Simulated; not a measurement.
# Calculated records

### 1T-MnO2 monolayer in a perpendicular field

The cell holds 3 atoms: 2 O and 1 Mn. Its edges and angles: a = 2.867 Å, b = 2.867 Å, c = 19.917 Å, α = 90.0°, β = 90.0°, γ = 120.0°. Vacuum lies along c.

```xyz
3
Lattice="2.8668 0.0000 0.0000 -1.4334 2.4828 0.0000 0.0000 0.0000 19.9172" Properties=species:S:1:pos:R:3
O     1.4334    0.8276    9.0000
Mn    0.0000    0.0000    9.9586
O     0.0000    1.6552   10.9172
```

```
method                                     : plane-wave DFT, PBE-D3(BJ), built-in PAW (and 1 further level or step)
program                                    : unnamed code
settings of one run                        : cutoff 420 eV, 18×18×1 k-mesh, smearing width 0.02585 eV, collinear spin, 1 layers, stack 1T-MnO2 monolayer, starting moments 0.05 2.51 0.05 μB
cost                                       : 4 runs, 1.7 min in all on 2 threads of Intel Xeon Platinum 8375C at 2.90GHz (Ice Lake), shared host (the runs of this entry)
notes                                      : The run is spin-polarised, with a total moment of 3.00 μB a cell (absolute 3.04). The program’s warnings: stability check not made and xc potential rough in thin density. Semilocal functionals give gaps that are too small, and excitons are not included.
gap without field                          : 1.09 eV
ionisation energy, upper face              : 7.71 eV
electron affinity, upper face              : 6.63 eV
equivalent conductor thickness, atoms held : 3.03 Å
```

The induced dipole equals that of a perfect conductor 3.03 Å thick, while the outer atoms lie 1.92 Å apart; an out-of-plane ε follows only once a thickness t is chosen, by 1 − 1/ε = 3.03 Å / t. The gap stays within 0.01 eV of 1.09 eV over the fields run, up to 0.1 V/Å in size.

[Logs are printed without paths, hosts, clocks, repeated set-up lines and the standing remarks that a program may print on its own settings, such as how far it seeks lower states.]

[Hosts, paths, dates, database ids (printed as entryN), source tags and the programs' standing remarks are cut or masked in the printed files.]

[Maps of the electrostatic potential energy from the program leave out the sawtooth potential of an applied field or a dipole correction, so their vacuum need not be flat; planar profiles and work functions include it.]
